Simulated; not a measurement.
## The Bi2Te2S quintuple layer monolayer between two gates

Aim: charge, voltage and capacitance of the Bi2Te2S quintuple layer monolayer in a field-effect set-up.

Calculated with an electronic-structure code; plane-wave DFT, PBE-D3(BJ), built-in PAW, in the first sound run; inputs show where later runs differ.

### 1. The structure

The cell holds 5 atoms: 2 Te, 2 Bi and 1 S. Its edges and angles: a = 4.250 Å, b = 4.250 Å, c = 45.400 Å, α = 90.0°, β = 90.0°, γ = 120.0°. Vacuum lies along c.

Coordinates:

```cif
data_structure
_symmetry_space_group_name_H-M 'P 1'
_symmetry_Int_Tables_number 1
_cell_length_a 4.2500
_cell_length_b 4.2500
_cell_length_c 45.4000
_cell_angle_alpha 90.000
_cell_angle_beta 90.000
_cell_angle_gamma 120.000
_cell_volume 710.17
loop_
_atom_site_label
_atom_site_type_symbol
_atom_site_fract_x
_atom_site_fract_y
_atom_site_fract_z
_atom_site_occupancy
Te1 Te 0.33333 0.66667 0.42070 1
Bi2 Bi 0.66667 0.33333 0.45705 1
S3 S 0.00000 0.00000 0.50000 1
Bi4 Bi 0.33333 0.66667 0.54295 1
Te5 Te 0.66667 0.33333 0.57930 1
```

### 2. Relaxing the slab

The starting cell is a guess, so the in-plane lattice and the atoms are relaxed first, with the slab cut off from its images along the normal.

File input.yaml:

```yaml
crystal:
  lattice:
    - [4.25, 0.0, 0.0]
    - [-2.125, 3.6806079661, 0.0]
    - [0.0, 0.0, 45.4000000022]
  atoms:
    - { symbol: Te, position: [0.3333333333, 0.6666666667, 0.4207048458] }
    - { symbol: Bi, position: [0.6666666667, 0.3333333333, 0.4570484581] }
    - { symbol: S, position: [0.0, 0.0, 0.5] }
    - { symbol: Bi, position: [0.3333333333, 0.6666666667, 0.5429515419] }
    - { symbol: Te, position: [0.6666666667, 0.3333333333, 0.5792951542] }
  periodic: [true, true, false]
kpoints:
  mp_grid: { grid: [12, 12, 1] }
hamiltonian:
  xc: pbe
  dispersion: d3bj
scf:
  occupations: { method: fermi_dirac, width: 0.05 }
  convergence: { dr2_threshold: 1.0e-09 }
relax:
  f_tol: 0.004
  max_steps: 90
  cell: {}
output:
  write_potential: true
  write_density: true
  volumetric_format: npy
```

The run is started by

```console
> dft run input.yaml --threads 4 --pin off --max-ram 16384MiB --backend cpu --events-out ev --progress --plain --runs-dir out
```

Numbers of over 12 decimals in the logs are rounded to 6 here.

What it wrote:

```text
Warning: relax.cell: scf.convergence.dr2_threshold = 1e-9 eV is looser than the 1.69010275792e-10 eV advised for a relaxation that steers and ends on the stress (1e-10 eV for each atom of the cell: 5, times the square of relax.cell.stress_2d_tol = 0.05 N/m over 17.2 Å (the atoms' height at the walk's start and 5 Å past either face), 2.907e-2 GPa, over a crystal's default 0.05). What an SCF threshold leaves in a stress goes as its square root, and in the free energy as the threshold itself, and one threshold admits the most on a small cell: [figures from the program's tests cut] Set scf.convergence.dr2_threshold to 1.69010275792e-10 eV or tighter. [rest of the remark cut]
Engine: dft, aarch64-unknown-linux-gnu
Pseudopotentials: kind: paw
Pseudopotential: Te, paw, valence charge 16, recommended cutoff 420 eV (normal), Te.paw
Pseudopotential: Bi, paw, valence charge 15, recommended cutoff 420 eV (normal), Bi.paw
Pseudopotential: S, paw, valence charge 6, recommended cutoff 420 eV (normal), S.paw
Functional definition: PBE
  parameter kappa = 0.804
  parameter beta = 0.066725
  exchange = pbe_x(kappa = kappa, mu = beta*pi^2/3)
  correlation = pbe_c(beta = beta)
Crystal: 5 atoms, lattice volume = 710.173 Å³
Basis set: ecut = 420 eV, 13825 PW (Γ), exchange–correlation on 60×60×640 points (8 copies of the dense FFT grid, shifted against one another)
Bands: 41, of which v1, the nominal top of the filled ones, is band 34 counted from 1 (33 counted from 0)
Symmetry: 12 space group operations
Space group: P-3m1 (ITA 164), of the structure as read, at distance tolerance 8.9e-5 Å
k-points: 19 of 144
Non-local potential: Te, projectors of the file, l = 0: 2, l = 1: 2, l = 2: 2, l = 3: 2
Non-local potential: Bi, projectors of the file, l = 0: 2, l = 1: 2, l = 2: 2, l = 3: 2
Non-local potential: S, projectors of the file, l = 0: 2, l = 1: 2, l = 2: 2
PAW form: soft (Blöchl's): semilocal exchange-correlation on the pseudo side does not see the compensation charge
PAW one-centre angular grid: Te, 590 points (default); XC on 64 Gauss nodes
PAW one-centre angular grid: Bi, 590 points (default); XC on 64 Gauss nodes
PAW one-centre angular grid: S, 110 points (default); XC on 64 Gauss nodes
Initial density: superposition of atomic densities (neutral atoms: chi_scale 0, normalization atom), corrected by the library's trained network
Initial wavefunctions: pseudopotential atomic-orbital guess
Functional: x = pbe(κ = 0.804, μ = 0.219515), c = pbe(β = 0.066725)
SCF iter   1: F=—  HF=-39657.889430 eV  |F-HF|=—  |Δ(HF+E_count)|=         —  Δρ=7.26e-4  dr2=3.40e-2  ethr=1.77e-3  ⟨swp⟩=18.7  Hψ=5354  notcnv=0
preconditioner: auto → Resta (q_TF=auto, 1.845 Å⁻¹)  ε∞=1.8  [insulator: Δε(μ)=0.935 eV  Ē_g=8.277 eV  σ=0.050 eV  W_gap=1.00  n_scr=92 (ndim 8)  ℏωp=7.4 eV  f_vac=0.751  D(μ)=0.00/eV (n_scr^D=0)  ε∞_Penn≈1.8  vacuum switching on, ρ_ref=5.0e-3 e/Å³]
SCF iter   2: F=—  HF=-39657.897270 eV  |F-HF|=—  |Δ(HF+E_count)|=   7.84e-3  Δρ=1.10e-3  dr2=8.50e-2  ethr=5.00e-5  ⟨swp⟩=4.1  Hψ=2091  notcnv=0  defer=21
SCF iter   3: F=—  HF=-39657.888711 eV  |F-HF|=—  |Δ(HF+E_count)|=   8.56e-3  Δρ=3.03e-4  dr2=2.15e-3  ethr=5.00e-5  ⟨swp⟩=2.9  Hψ=1057  notcnv=0  defer=21
SCF iter   4: F=—  HF=-39657.889070 eV  |F-HF|=—  |Δ(HF+E_count)|=   3.58e-4  Δρ=1.40e-4  dr2=1.42e-4  ethr=3.16e-6  ⟨swp⟩=3.7  Hψ=1478  notcnv=0  defer=21
SCF iter   5: F=—  HF=-39657.889428 eV  |F-HF|=—  |Δ(HF+E_count)|=   3.59e-4  Δρ=5.51e-5  dr2=1.97e-5  ethr=2.09e-7  ⟨swp⟩=3.3  Hψ=1463  notcnv=0  defer=21
SCF iter   6: F=—  HF=-39657.889506 eV  |F-HF|=—  |Δ(HF+E_count)|=   7.73e-5  Δρ=1.89e-5  dr2=4.76e-6  ethr=2.90e-8  ⟨swp⟩=3.5  Hψ=1570  notcnv=0  defer=21
SCF iter   7: F=—  HF=-39657.889283 eV  |F-HF|=—  |Δ(HF+E_count)|=   2.22e-4  Δρ=4.35e-6  dr2=1.55e-7  ethr=7.00e-9  ⟨swp⟩=3.1  Hψ=1578  notcnv=0  defer=21
SCF iter   8: F=—  HF=-39657.889284 eV  |F-HF|=—  |Δ(HF+E_count)|=   1.47e-7  Δρ=1.47e-6  dr2=1.99e-8  ethr=2.28e-10  ⟨swp⟩=3.2  Hψ=1720  notcnv=0  defer=21
SCF iter   9: F=—  HF=-39657.889284 eV  |F-HF|=—  |Δ(HF+E_count)|=   3.34e-8  Δρ=4.91e-7  dr2=2.69e-9  ethr=2.93e-11  ⟨swp⟩=3.6  Hψ=1657  notcnv=0  defer=21
SCF iter  10: F=-39657.889284 eV  HF=-39657.889284 eV  |F-HF|=7.86e-10  |Δ(HF+E_count)|=   2.25e-9  Δρ=9.37e-8  dr2=5.51e-11  ethr=1.47e-12  ⟨swp⟩=11.4  Hψ=5719  notcnv=0
SCF 1 converged in 10 iterations: F = -39657.889284 eV  dr2 = 5.51e-11
  greatest PAW one-centre occupation: 0.998 electrons in one spin orbital (limit 2), on the Te atom at site 4 (counted from 0), in its partial waves of l = 2
relax step   1: F+E_penalty+E_count = -39657.88928354 eV  Δ(F+E_penalty+E_count) = +0.000e0 eV  max|allowed force component| = 1.722e0 eV/Å  Δτ_max = 0.0000 Å  P = +0.435 N/m  Ω = 710.173 Å³  fix = [c, alpha, beta]  reactions: c +0.000 N/m  (10 SCF iters, accepted)
Crystal: 5 atoms, lattice volume = 707.611 Å³
Basis set: ecut = 420 eV, 13777 PW (Γ), exchange–correlation on 60×60×640 points (8 copies of the dense FFT grid, shifted against one another)
Initial density: handed on by an earlier stage of this run
Initial wavefunctions: those handed on with the density
iter 1 solved again at ethr=1.74e-3 eV; its pass at ethr=3.10e-3 eV (dr2=1.19e0 eV) is discarded
SCF iter   1: F=—  HF=-39658.250204 eV  |F-HF|=—  |Δ(HF+E_count)|=         —  Δρ=3.83e-3  dr2=1.19e0  ethr=1.74e-3  ⟨swp⟩=1.7  Hψ=4599  notcnv=0
preconditioner: auto → Resta (q_TF=auto, 1.846 Å⁻¹)  ε∞=1.8  [insulator: Δε(μ)=1.143 eV  Ē_g=8.129 eV  σ=0.050 eV  W_gap=1.00  n_scr=92 (ndim 8)  ℏωp=7.4 eV  f_vac=0.749  D(μ)=0.00/eV (n_scr^D=0)  ε∞_Penn≈1.8  vacuum switching on, ρ_ref=4.8e-3 e/Å³]
SCF iter   2: F=—  HF=-39658.575865 eV  |F-HF|=—  |Δ(HF+E_count)|=   3.26e-1  Δρ=8.62e-3  dr2=5.44e0  ethr=1.74e-3  ⟨swp⟩=6.2  Hψ=2034  notcnv=0  defer=5  recentre
SCF iter   3: F=—  HF=-39658.128483 eV  |F-HF|=—  |Δ(HF+E_count)|=   4.47e-1  Δρ=1.86e-3  dr2=1.44e-1  ethr=1.74e-3  ⟨swp⟩=4.1  Hψ=1422  notcnv=0  defer=18
SCF iter   4: F=—  HF=-39658.108871 eV  |F-HF|=—  |Δ(HF+E_count)|=   1.96e-2  Δρ=6.90e-4  dr2=5.05e-3  ethr=2.11e-4  ⟨swp⟩=3.4  Hψ=1281  notcnv=0  defer=18
SCF iter   5: F=—  HF=-39658.108686 eV  |F-HF|=—  |Δ(HF+E_count)|=   1.85e-4  Δρ=2.29e-4  dr2=4.22e-4  ethr=7.43e-6  ⟨swp⟩=3.2  Hψ=1274  notcnv=0  defer=18
SCF iter   6: F=—  HF=-39658.108797 eV  |F-HF|=—  |Δ(HF+E_count)|=   1.11e-4  Δρ=4.97e-5  dr2=2.53e-5  ethr=6.20e-7  ⟨swp⟩=3.2  Hψ=1692  notcnv=0  defer=18
SCF iter   7: F=—  HF=-39658.108823 eV  |F-HF|=—  |Δ(HF+E_count)|=   2.56e-5  Δρ=1.24e-5  dr2=1.34e-6  ethr=3.73e-8  ⟨swp⟩=3.1  Hψ=1659  notcnv=0  defer=18
[...]
SCF iter   4: F=—  HF=-39658.199762 eV  |F-HF|=—  |Δ(HF+E_count)|=   1.73e-3  Δρ=5.11e-4  dr2=1.04e-3  ethr=3.25e-5  ⟨swp⟩=1.8  Hψ=1044  notcnv=0  defer=3
SCF iter   5: F=—  HF=-39658.199848 eV  |F-HF|=—  |Δ(HF+E_count)|=   8.58e-5  Δρ=6.79e-5  dr2=2.73e-5  ethr=1.52e-6  ⟨swp⟩=3.1  Hψ=1367  notcnv=0  defer=4
SCF iter   6: F=—  HF=-39658.199880 eV  |F-HF|=—  |Δ(HF+E_count)|=   3.25e-5  Δρ=1.90e-5  dr2=1.76e-6  ethr=4.01e-8  ⟨swp⟩=3.6  Hψ=1759  notcnv=0  defer=4
SCF iter   7: F=—  HF=-39658.199662 eV  |F-HF|=—  |Δ(HF+E_count)|=   2.18e-4  Δρ=3.86e-6  dr2=1.20e-7  ethr=2.59e-9  ⟨swp⟩=3.3  Hψ=1747  notcnv=0  defer=4
SCF iter   8: F=—  HF=-39658.199662 eV  |F-HF|=—  |Δ(HF+E_count)|=   5.17e-8  Δρ=1.37e-6  dr2=1.28e-8  ethr=1.76e-10  ⟨swp⟩=2.7  Hψ=1543  notcnv=0  defer=4
SCF iter   9: F=—  HF=-39658.199662 eV  |F-HF|=—  |Δ(HF+E_count)|=   1.94e-8  Δρ=4.24e-7  dr2=1.23e-9  ethr=1.88e-11  ⟨swp⟩=3.9  Hψ=1701  notcnv=0  defer=4
SCF iter  10: F=-39658.199662 eV  HF=-39658.199662 eV  |F-HF|=1.02e-10  |Δ(HF+E_count)|=   4.13e-9  Δρ=8.63e-8  dr2=3.95e-11  ethr=1.47e-12  ⟨swp⟩=11.4  Hψ=5623  notcnv=0
SCF 3 converged in 10 iterations: F = -39658.199662 eV  dr2 = 3.95e-11
relax step   3: F+E_penalty+E_count = -39658.19966202 eV  Δ(F+E_penalty+E_count) = -9.106e-2 eV  max|allowed force component| = 6.636e-2 eV/Å  Δτ_max = 0.1790 Å  P = -0.413 N/m  Ω = 713.288 Å³  energy of the carried Pulay correction = -1.122e-4 eV  fix = [c, alpha, beta]  reactions: c -0.000 N/m  (10 SCF iters, accepted)
[...]
relax step   4: F+E_penalty+E_count = -39658.20491068 eV  Δ(F+E_penalty+E_count) = -5.249e-3 eV  max|allowed force component| = 1.655e-2 eV/Å  Δτ_max = 0.0399 Å  P = -0.253 N/m  Ω = 706.733 Å³  energy of the carried Pulay correction = +1.245e-4 eV  fix = [c, alpha, beta]  reactions: c -0.000 N/m  (9 SCF iters, accepted)
[...]
relax step   5: F+E_penalty+E_count = -39658.20569328 eV  Δ(F+E_penalty+E_count) = -7.826e-4 eV  max|allowed force component| = 5.601e-3 eV/Å  Δτ_max = 0.0085 Å  P = -0.051 N/m  Ω = 703.268 Å³  energy of the carried Pulay correction = +2.505e-4 eV  fix = [c, alpha, beta]  reactions: c -0.000 N/m  (7 SCF iters, accepted)
[...]
relax step   6: F+E_penalty+E_count = -39658.20573718 eV  Δ(F+E_penalty+E_count) = -4.390e-5 eV  max|allowed force component| = 4.118e-4 eV/Å  Δτ_max = 0.0009 Å  P = -0.005 N/m  Ω = 702.761 Å³  energy of the carried Pulay correction = +2.690e-4 eV  fix = [c, alpha, beta]  reactions: c -0.000 N/m  (6 SCF iters, accepted)
Initial wavefunctions: pseudopotential atomic-orbital guess (no wavefunctions were taken with the density)
iter 1 solved again at ethr=1.99e-6 eV; its pass at ethr=3.10e-3 eV (dr2=1.36e-3 eV) is discarded
SCF iter   1: F=—  HF=-39658.205692 eV  |F-HF|=—  |Δ(HF+E_count)|=         —  Δρ=5.80e-6  dr2=5.18e-8  ethr=1.99e-6  ⟨swp⟩=5.6  Hψ=8081  notcnv=0
eigensolver tolerance schedule: the retry pair's looser diagonalisation over-reported the residual by 26170.69 of it (diagonalisation noise at an unbounded share of the residual, at the tolerance the schedule requests for it); recorded, not acted on — ethr = c·dr2/N_el stays at c = 1.0e-1
preconditioner: auto → Resta (q_TF=auto, 1.849 Å⁻¹)  ε∞=1.8  [insulator: Δε(μ)=0.989 eV  Ē_g=8.339 eV  σ=0.050 eV  W_gap=1.00  n_scr=80 (ndim 8)  ℏωp=7.4 eV  f_vac=0.756  D(μ)=0.00/eV (n_scr^D=0)  ε∞_Penn≈1.8  vacuum switching on, ρ_ref=5.0e-3 e/Å³]
SCF iter   2: F=—  HF=-39658.205467 eV  |F-HF|=—  |Δ(HF+E_count)|=   2.25e-4  Δρ=2.91e-6  dr2=2.17e-8  ethr=7.62e-11  ⟨swp⟩=6.3  Hψ=3343  notcnv=0
SCF iter   3: F=—  HF=-39658.205467 eV  |F-HF|=—  |Δ(HF+E_count)|=   8.86e-9  Δρ=1.20e-6  dr2=7.82e-9  ethr=3.18e-11  ⟨swp⟩=3.4  Hψ=1431  notcnv=0
SCF iter   4: F=—  HF=-39658.205467 eV  |F-HF|=—  |Δ(HF+E_count)|=   3.69e-9  Δρ=6.25e-7  dr2=2.08e-8  ethr=1.15e-11  ⟨swp⟩=3.3  Hψ=1548  notcnv=0  recentre
SCF iter   5: F=—  HF=-39658.205467 eV  |F-HF|=—  |Δ(HF+E_count)|=   1.77e-9  Δρ=3.23e-7  dr2=1.81e-9  ethr=1.15e-11  ⟨swp⟩=2.3  Hψ=983  notcnv=0
SCF iter   6: F=-39658.205467 eV  HF=-39658.205467 eV  |F-HF|=7.28e-12  |Δ(HF+E_count)|=  5.09e-11  Δρ=7.57e-8  dr2=1.67e-11  ethr=1.47e-12  ⟨swp⟩=17.5  Hψ=6132  notcnv=0
SCF 7 converged in 6 iterations: F = -39658.205467 eV  dr2 = 1.67e-11
relax step   7: F+E_penalty+E_count = -39658.20546674 eV  Δ(F+E_penalty+E_count) = +2.704e-4 eV  max|allowed force component| = 4.285e-4 eV/Å  Δτ_max = 0.0000 Å  P = -0.005 N/m  Ω = 702.761 Å³  fix = [c, alpha, beta]  reactions: c -0.000 N/m  stress off target by 4.64e-3 N/m on what of the cell is left free  SCF on the basis re-selected at this cell (its energy is not comparable with the rows above)  (6 SCF iters)
basis re-selected at this cell: Δ(F+E_penalty+E_count) = +2.704e-4 eV, ΔP = +0.000 N/m vs the last step (what re-selecting the basis moved, of the pressure what is left beyond the Pulay correction that the steps carried, after the strain that the cell walked since its last selection, with what the two solves' SCF thresholds leave and, on support functions, any second-order correction that the steps lacked; it is no m [...]
SCF converged after 6 iterations
Free energy (F): -39658.205467 eV
Harris-Foulkes:  -39658.205467 eV  (|F-HF|=7.28e-12)
Internal energy: -39658.205464 eV  (E = F + TS)
E sigma→0 (E₀):  -39658.205465 eV
Entropy (-TS):   -0.000003 eV (-0.001 meV/atom)
Fermi energy:    -4.841375 eV
--- Per-component energies (eV) ---
  E_band       = -1677.167744
  E_kinetic    = 1069.268529
  E_local      = -227741.141102  (includes V_loc(G=0)·N_el)
  E_nonlocal   = 531.484764
  E_hartree    = 113192.158779
  E_xc         = -649.048030
  E_vxc        = -584.683062  (∫ρ·V_xc dr)
  E_paw        = -31250.330402  (= ΣΔE_a)
  E_vpaw       = -1336.413073  (= ΣTr[D̂ρ^β])
  E_aug_tail   = -0.001252  (compensation charges beyond the density's cutoff)
  E_ewald      = 105191.112546
  E_disp       = -1.709296  (pairwise vdW)
  E_smearing   = -0.000003  (= −TS)
  E_closure    = 0.000000  (closes the sum)
  Σ components = -39658.205467   (vs F -39658.205467, Δ=0.00e0)
--- Forces (eV/Å), atoms counted from 1 ---
  atom   1  Te     0.00000000    -0.00000000     0.00037095
  atom   2  Bi     0.00000000    -0.00000000     0.00042848
  atom   3  S     -0.00000000    -0.00000000     0.00000000
  atom   4  Bi    -0.00000000     0.00000000    -0.00042848
  atom   5  Te    -0.00000000     0.00000000    -0.00037095
  max |Σ_I F_I| component: 1.16e-17 eV/Å
--- 2D stress c σ (N/m, compression-positive) ---
       -0.004641      -0.000000      -0.000000
        0.000000      -0.004641      -0.000000
       -0.000000      -0.000000      -0.000000
  P = ½ c Tr σ = -0.0046 N/m
--- Band table (eV; the first three rows and the last of 19) ---
  k-point 0: bands = [... 30 lower, -5.9277, -5.8078, -5.6521, -5.6521, -4.4077, -3.5540, -3.5540, -2.7891, ... 3 higher]
  k-point 1: bands = [... 30 lower, -6.1008, -6.0118, -5.7034, -5.3966, -4.0008, -3.5248, -3.4309, -2.6506, ... 3 higher]
  k-point 2: bands = [... 30 lower, -6.2646, -5.8349, -5.7949, -5.6637, -3.7915, -3.1542, -2.9638, -2.4978, ... 3 higher]
  k-point 18: bands = [... 30 lower, -7.5550, -6.7906, -5.8972, -5.8972, -3.4076, -2.2459, -2.2459, -1.6816, ... 3 higher]
  the weakly bound empty levels are not read free of the cell's end (no_gap_told)
--- Relaxed structure (6 steps of the walk, 6 accepted, 1 SCFs on fresh bases) ---
  F+E_penalty+E_count = -39658.20546674 eV   max|allowed force component| = 4.285e-4 eV/Å   (the final SCF, on the basis selected at the relaxed cell)
  cell:  # Å, volume = 702.7608 Å³
    - [4.227762, 0.0, 0]
    - [-2.113881, 3.661349, 0]
    - [0, 0, 45.4000000022]
  atoms:
    - { symbol: Te, position: [0.333333, 0.666667, 0.422214] }
    - { symbol: Bi, position: [0.666667, 0.333333, 0.461823] }
    - { symbol: S, position: [0, 0, 0.500000] }
    - { symbol: Bi, position: [0.333333, 0.666667, 0.538177] }
    - { symbol: Te, position: [0.666667, 0.333333, 0.577786] }
```

It took 74 s on 4 threads of Arm Neoverse V1, shared host; peak memory 1.5 GiB; 4.7 min of CPU time.

The steps of the relaxation:

```
step  energy less that of the first step (eV)  largest force component (eV/Å)  volume (Å³)
   1                                   0.0000                          1.7222       710.17
   2                                  -0.2193                          0.7676       707.61
   3                                  -0.3104                          0.0664       713.29
   4                                  -0.3156                          0.0165       706.73
   5                                  -0.3164                          0.0056       703.27
   6                                  -0.3165                          0.0004       702.76
  7*                                  -0.3162                          0.0004       702.76
```

Relaxation steps marked * repeat the geometry before them on a plane-wave basis chosen anew for their cell, so energy and pressure can jump there.

The run keeps the 12 symmetry operations that it works with, so distortions that break them were not tested.

```
cell as run  before  after  change
      a (Å)   4.250  4.228  -0.5 %
      b (Å)   4.250  4.228  -0.5 %
```

The atoms that moved most (Å, along periodic axes as changes of fractional coordinates times the final cell, across vacuum about the mean position):

```
atom     dx     dy      dz  length
 Bi4  0.000  0.000  -0.217   0.217
 Bi2  0.000  0.000   0.217   0.217
 Te5  0.000  0.000  -0.069   0.069
 Te1  0.000  0.000   0.069   0.069
```

The relaxed structure:

```xyz
5
Lattice="4.2278 0.0000 0.0000 -2.1139 3.6613 0.0000 0.0000 0.0000 45.4000" Properties=species:S:1:pos:R:3
Te    0.0000    2.4409   19.1685
Bi    2.1139    1.2204   20.9668
S     0.0000    0.0000   22.7000
Bi    0.0000    2.4409   24.4332
Te    2.1139    1.2204   26.2315
```

The lattice constant a goes from 4.250 to 4.228 Å.

(Continued in part 2 of 4.)

[Logs are printed without paths, hosts, clocks, repeated set-up lines and the standing remarks that a program may print on its own settings, such as how far it seeks lower states.]

[Hosts, paths, dates, database ids (printed as entryN), source tags and the programs' standing remarks are cut or masked in the printed files.]

[Maps of the electrostatic potential energy from the program leave out the sawtooth potential of an applied field or a dipole correction, so their vacuum need not be flat; planar profiles and work functions include it.]
